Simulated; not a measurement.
# The 2H-WSSe bilayer (2H stacking) between two gates, part 3 of 3

Aim: screening and gap of the neutral 2H-WSSe bilayer (2H stacking) between oppositely charged gates.

Plane-wave DFT, PBE-D3(BJ), built-in PAW (the session's first sound run).

So far, gap along the path (eV): step 3 (gated layer, displacement field 0, start network) 1.01; step 4 (displacement field 0.905 V/nm) 0.951; step 5 (displacement field 1.81 V/nm) 0.888; step 6 (displacement field 2.71 V/nm) 0.822.

## Step 7: Gated layer, displacement field 3.62 V/nm

Contents of input.yaml:

```yaml
crystal:
  lattice:
    - [3.2182606269, 0.0, 0.0]
    - [-1.6091303135, 2.7870954589, 0.0]
    - [0.0, 0.0, 49.8011797116]
  atoms:
    - { symbol: Se, position: [0.3333333333, 0.6666666667, 0.4046088891] }
    - { symbol: W, position: [0.0, 0.0, 0.4391213621] }
    - { symbol: S, position: [0.3333333333, 0.6666666667, 0.470077741] }
    - { symbol: Se, position: [0.0, 0.0, 0.5299035754] }
    - { symbol: W, position: [0.3333333333, 0.6666666667, 0.5643994067] }
    - { symbol: S, position: [0.0, 0.0, 0.5953911109] }
  periodic: [true, true, false]
  symmetry: { detect: true }
kpoints:
  mp_grid: { grid: [24, 24, 1] }
  band_path:
    path: [[0, 0, 0], [0.5, 0, 0], [0.33333333, 0.33333333, 0], [0, 0, 0]]
    npoints: 16
hamiltonian:
  xc: pbe
  dispersion: d3bj
scf:
  occupations: { method: fermi_dirac, width: 0.02585 }
  convergence: { dr2_threshold: 1.0e-10 }
output:
  forces: true
  eigenvalues: true
  dos: { projected: true, e_range: [-3, 3], de: 0.01 }
  write_potential: true
  write_density: true
  volumetric_format: npy
  elf: true
external_charges:
  - { charge: 0, barrier: 10, axis: 3, height: 33.151, sigma: 0.25 }
  - { charge: -0.017939, axis: 3, height: 34.651, sigma: 0.5 }
  - { charge: 0, barrier: 10, axis: 3, height: 16.65, sigma: 0.25 }
  - { charge: 0.017939, axis: 3, height: 15.15, sigma: 0.5 }
```

Started as:

```console
$ dft run input.yaml --threads 4 --pin off --max-ram 8192MiB --backend cpu --events-out ev --progress --plain --runs-dir out
```

Numbers of over 12 decimals in the logs are rounded to 6 here.

Log:

```text
[...]
Crystal: 6 atoms, lattice volume = 446.697 Å³
Basis set: ecut = 420 eV, 8879 PW (Γ), exchange–correlation on 48×48×720 points (8 copies of the dense FFT grid, shifted against one another)
Bands: 44, of which v1, the nominal top of the filled ones, is band 36 counted from 1 (35 counted from 0)
Symmetry: 6 space group operations
[...]
k-points: 61 of 576 (time reversal used)
[...]
--- Band table (eV; the first three rows and the last of 61) ---
  k-point 0: bands = [... 32 lower, -6.1411, -6.1411, -5.6885, -4.8705, -2.9059, -2.9059, -2.6715, -2.6715, ... 4 higher]
  k-point 1: bands = [... 32 lower, -6.1857, -6.1836, -5.6733, -4.8988, -2.9356, -2.8714, -2.7878, -2.6877, ... 4 higher]
  k-point 2: bands = [... 32 lower, -6.2983, -6.2803, -5.6798, -4.9828, -3.0984, -2.9570, -2.8676, -2.6409, ... 4 higher]
  k-point 60: bands = [... 32 lower, -7.9878, -7.2918, -5.8902, -4.9440, -4.0518, -3.0991, -2.9427, -2.0986, ... 4 higher]
[key lines of the parts left out:]
SCF converged after 17 iterations
Free energy (F): -33518.216623 eV
Fermi energy:    -4.510481 eV
```

Elapsed: 81 s, on 4 threads of Arm Neoverse V1, shared host; peak memory 1.5 GiB; 5.4 min of CPU time.

Running mean over a fixed 2.6 Å (it still follows the layers) of the planar mean; beyond a gate it holds the 10 eV model barrier. The electron's electrostatic potential energy less the Fermi level by z:

z (Å), electron's electrostatic potential energy less the Fermi level (eV) and a bar from the least value:
```
        4       12.2 #########################
        6       12.2 #########################
        8       12.2 #########################
       10       12.2 #########################
       12       12.2 #########################
       14       12.2 #########################
       16       10.0 #######################
       18        3.0 ###############
       20       -4.6 ########
       22      -11.8 
       24       -3.0 #########
       26       -2.6 ##########
       28      -10.6 #
       30       -3.0 #########
       32        6.4 ###################
       34       14.7 ############################
       36       16.8 ##############################
       38       16.8 ##############################
       40       16.8 ##############################
       42       16.8 ##############################
       44       16.8 ##############################
       46       16.8 ##############################
```

The gap, the smaller of path and mesh, is 0.754 eV.

## Step 8: Gated layer, displacement field -1.81 V/nm

input.yaml, as its differences from that of step 7:

```diff
@@ -35,4 +35,4 @@
   - { charge: 0, barrier: 10, axis: 3, height: 33.151, sigma: 0.25 }
-  - { charge: -0.017939, axis: 3, height: 34.651, sigma: 0.5 }
+  - { charge: 0.00897, axis: 3, height: 34.651, sigma: 0.5 }
   - { charge: 0, barrier: 10, axis: 3, height: 16.65, sigma: 0.25 }
-  - { charge: 0.017939, axis: 3, height: 15.15, sigma: 0.5 }
+  - { charge: -0.00897, axis: 3, height: 15.15, sigma: 0.5 }
```

Log:

```text
[...]
Crystal: 6 atoms, lattice volume = 446.697 Å³
Basis set: ecut = 420 eV, 8879 PW (Γ), exchange–correlation on 48×48×720 points (8 copies of the dense FFT grid, shifted against one another)
Bands: 44, of which v1, the nominal top of the filled ones, is band 36 counted from 1 (35 counted from 0)
Symmetry: 6 space group operations
[...]
k-points: 61 of 576 (time reversal used)
[...]
--- Band table (eV; the first three rows and the last of 61) ---
  k-point 0: bands = [... 32 lower, -6.3208, -6.3208, -5.6319, -4.9811, -2.6560, -2.6560, -2.3770, -2.3770, ... 4 higher]
  k-point 1: bands = [... 32 lower, -6.3628, -6.3372, -5.6256, -5.0151, -2.6829, -2.6255, -2.4908, -2.3894, ... 4 higher]
  k-point 2: bands = [... 32 lower, -6.4755, -6.3766, -5.6322, -5.1197, -2.7946, -2.7081, -2.6162, -2.3498, ... 4 higher]
  k-point 60: bands = [... 32 lower, -7.8945, -7.4781, -5.6178, -5.1182, -3.7806, -3.2835, -2.7339, -1.9201, ... 4 higher]
[key lines of the parts left out:]
SCF converged after 18 iterations
Free energy (F): -33518.274203 eV
Fermi energy:    -4.443354 eV
```

Elapsed: 81 s, on 4 threads; peak memory 1.5 GiB; 5.4 min of CPU time.

The gap, the smaller of path and mesh, is 1.116 eV.

## Step 9: The series together

This step: plane-wave DFT, PBE-D3(BJ), built-in PAW; response to a displacement field between two gates.

The potential behind each gate is read from every run and counted from the uncharged case.

Numbers from this step:

- electrostatic distance between the gates: 8.787 Å
- geometric distance between the gates: 19.50 Å

Electron's potential behind the upper gate less behind the lower, less the value without field. The step of the electron's potential energy between the gates by displacement field D/eps0:

```tsv
displacement field D/eps0 (V/nm)	step of the electron's potential energy between the gates (eV)
-1.81	-1.59
0.00	0
0.90	0.796
1.81	1.59
2.71	2.38
3.62	3.18
```

The smaller of the gaps on the path and on the k-mesh, counted as 0 under 0.03 eV. Gap against displacement field D/eps0:

```tsv
displacement field D/eps0 (V/nm)	gap (eV)
-1.81	1.12
0.00	1.01
0.90	0.951
1.81	0.888
2.71	0.822
3.62	0.754
```

By hand: 3.62 V/nm over the 19.50 Å between the sheets would give 7.06 V in vacuum; the run has 3.18 V, as over 8.78 Å.

## Step 10: The same run with other settings

This step: plane-wave DFT, PBE-D3(BJ), built-in PAW, but for the change named below.

A run with a changed input: it repeats the earlier run at 0.905 V/nm with scf.lower_state_search to light, basis.xc_grid to 4 and hamiltonian.xc from pbe to r2scan.

input.yaml, the sections that differ from step 8:

```yaml
hamiltonian:
  xc: r2scan
  dispersion: d3bj
scf:
  occupations: { method: fermi_dirac, width: 0.02585 }
  convergence: { dr2_threshold: 1.0e-10 }
  lower_state_search: light
output:
  forces: true
  eigenvalues: true
  write_potential: true
  write_density: true
  volumetric_format: npy
external_charges:
  - { charge: 0, barrier: 10, axis: 3, height: 33.151, sigma: 0.25 }
  - { charge: -0.004485, axis: 3, height: 34.651, sigma: 0.5 }
  - { charge: 0, barrier: 10, axis: 3, height: 16.65, sigma: 0.25 }
  - { charge: 0.004485, axis: 3, height: 15.15, sigma: 0.5 }
basis:
  xc_grid: 4
# crystal, kpoints: as in step 8
```

Log:

```text
Warning: the engine holds no damping parameters fitted to this dispersion correction and functional, so the run takes those fitted to r2scan beside the three-body term, which d3bj leaves out (hamiltonian.dispersion, under Limitations)
[...]
Crystal: 6 atoms, lattice volume = 446.697 Å³
Basis set: ecut = 500 eV, 11287 PW (Γ), exchange–correlation on 96×96×1500 points (64 copies of the dense FFT grid, shifted against one another)
Bands: 44, of which v1, the nominal top of the filled ones, is band 36 counted from 1 (35 counted from 0)
Symmetry: 6 space group operations
[...]
k-points: 61 of 576 (time reversal used)
[...]
SCF iter   1: F=—  HF=-33567.802324 eV  |F-HF|=—  |Δ(HF+E_count)|=         —  Δρ=4.75e-3  dr2=7.08e-1  dr2_τ=1.25e-1  ethr=1.77e-3  ⟨swp⟩=16.9  Hψ=19796  notcnv=0  defer=16
[...]
SCF iter  16: F=-33567.890987 eV  HF=-33567.890987 eV  |F-HF|=1.75e-10  |Δ(HF+E_count)|=  1.60e-10  Δρ=2.83e-8  dr2=2.63e-11  dr2_τ=3.10e-13  ethr=1.00e-12  ⟨swp⟩=25.1  Hψ=22928  notcnv=0
SCF 1 converged in 16 iterations: F = -33567.890987 eV  dr2 = 2.63e-11
[...]
SCF converged after 16 iterations
Free energy (F): -33567.890987 eV
[...]
Internal energy: -33567.890987 eV  (E = F + TS)
E sigma→0 (E₀):  -33567.890987 eV
Fermi energy:    -4.600793 eV
[...]
--- Forces (eV/Å), atoms and charges each counted from 1 ---
  atom   1  Se     0.00000000    -0.00000000     0.29875282
  atom   2  W      0.00000000     0.00000000    -0.14103232
  atom   3  S     -0.00000000     0.00000000    -0.26340100
  atom   4  Se    -0.00000000     0.00000000     0.36888196
  atom   5  W      0.00000000    -0.00000000    -0.05866135
  atom   6  S      0.00000000    -0.00000000    -0.20213423
  external charge   1     0.00000000     0.00000000     0.00332593
  external charge   2     0.00000000     0.00000000    -0.00020298
  external charge   3     0.00000000     0.00000000    -0.00572429
  external charge   4     0.00000000     0.00000000     0.00020277
  max |Σ_I F_I| component, the external charges' with the atoms': 7.32e-6 eV/Å
--- Band table (eV; the first three rows and the last of 61) ---
  k-point 0: bands = [... 32 lower, -6.5139, -6.5139, -5.8660, -5.1172, -2.8151, -2.8151, -2.5996, -2.5996, ... 4 higher]
  k-point 1: bands = [... 32 lower, -6.5572, -6.5398, -5.8612, -5.1498, -2.8387, -2.7844, -2.7043, -2.6118, ... 4 higher]
  k-point 2: bands = [... 32 lower, -6.6738, -6.6001, -5.8783, -5.2477, -2.9837, -2.8616, -2.7989, -2.5462, ... 4 higher]
  k-point 60: bands = [... 32 lower, -8.3244, -7.7354, -5.9734, -5.2349, -4.0175, -3.2741, -2.8454, -1.9577, ... 4 higher]
```

The job ended after 2.5 min (4 threads; peak memory 2.2 GiB; 10 min of CPU time).

Numbers from this step:

| Item | Value |
| --- | --- |
| gap on the k-mesh | 1.073 eV |
| gap along the path | 1.073 eV |
| smallest direct gap along the path | 1.217 eV |
| gap, the smaller of path and mesh | 1.073 eV |
| potential beyond the upper barrier and gate, less the barrier, from the Fermi level | 5.702 eV |

Electronic bands along the path, in eV, zero at the Fermi level of the run, which the smearing sets inside the gap:

```tsv
point	band 33	band 34	band 35	band 36	band 37	band 38	band 39	band 40
Γ	-1.91	-1.91	-1.27	-0.52	1.79	1.79	2.00	2.00
halfway	-2.48	-2.28	-2.16	-1.48	0.86	1.31	1.64	2.06
M	-2.43	-2.35	-1.68	-1.60	1.55	1.83	2.29	2.60
halfway	-3.43	-2.95	-1.76	-1.01	1.20	1.92	2.16	2.34
K	-3.72	-3.13	-1.37	-0.63	0.58	1.33	1.76	2.64
halfway	-2.77	-2.16	-2.11	-1.37	0.56	1.32	1.44	1.97
Γ	-1.91	-1.91	-1.27	-0.52	1.79	1.79	2.00	2.00
```

Force by atom:

```tsv
atom	x (eV/Å)	y (eV/Å)	z (eV/Å)	size
Se1	0.000	0.000	0.299	0.299
W2	0.000	0.000	-0.141	0.141
S3	0.000	0.000	-0.263	0.263
Se4	0.000	0.000	0.369	0.369
W5	0.000	0.000	-0.059	0.059
S6	0.000	0.000	-0.202	0.202
```

```tsv
quantity	this run	earlier run	difference
gap along the path (eV)	1.073	0.9510	0.12
smallest direct gap along the path (eV)	1.217	1.113	0.10
gap on the k-mesh (eV)	1.073	0.9510	0.12
potential beyond the upper barrier and gate, less the barrier, from the Fermi level (eV)	5.702	5.572	0.13
```

What moves beyond 0.01 in its unit (for the dipole 0.5 % and 5e-5 e·Å): potential beyond the upper barrier and gate, less the barrier, from the Fermi level (+0.13 eV), gap along the path (+0.122 eV), gap on the k-mesh (+0.122 eV) and smallest direct gap along the path (+0.105 eV).

## Step 11: Outcome

- gap with uncharged gates: 1.01 eV
- electrostatic distance between the gates: 8.79 Å
- geometric distance between the gates: 19.5 Å
- gap at 3.62 V/nm: 0.754 eV

The gap goes from 1.01 to 0.75 eV at 3.6 V/nm. The layers screen the field: the voltage is that of a vacuum gap 10.7 Å narrower than the real distance. The gates are charged sheets behind model barriers, not atoms. Gaps are the smaller of those on the path and on the mesh; band edges between these points would make them smaller still. Spin-orbit coupling is left out, which matters for the bands of elements this heavy.

[Logs are printed without paths, hosts, clocks, repeated set-up lines and the standing remarks that a program may print on its own settings, such as how far it seeks lower states.]

[Hosts, paths, dates, database ids (printed as entryN), source tags and the programs' standing remarks are cut or masked in the printed files.]

[Maps of the electrostatic potential energy from the program leave out the sawtooth potential of an applied field or a dipole correction, so their vacuum need not be flat; planar profiles and work functions include it.]
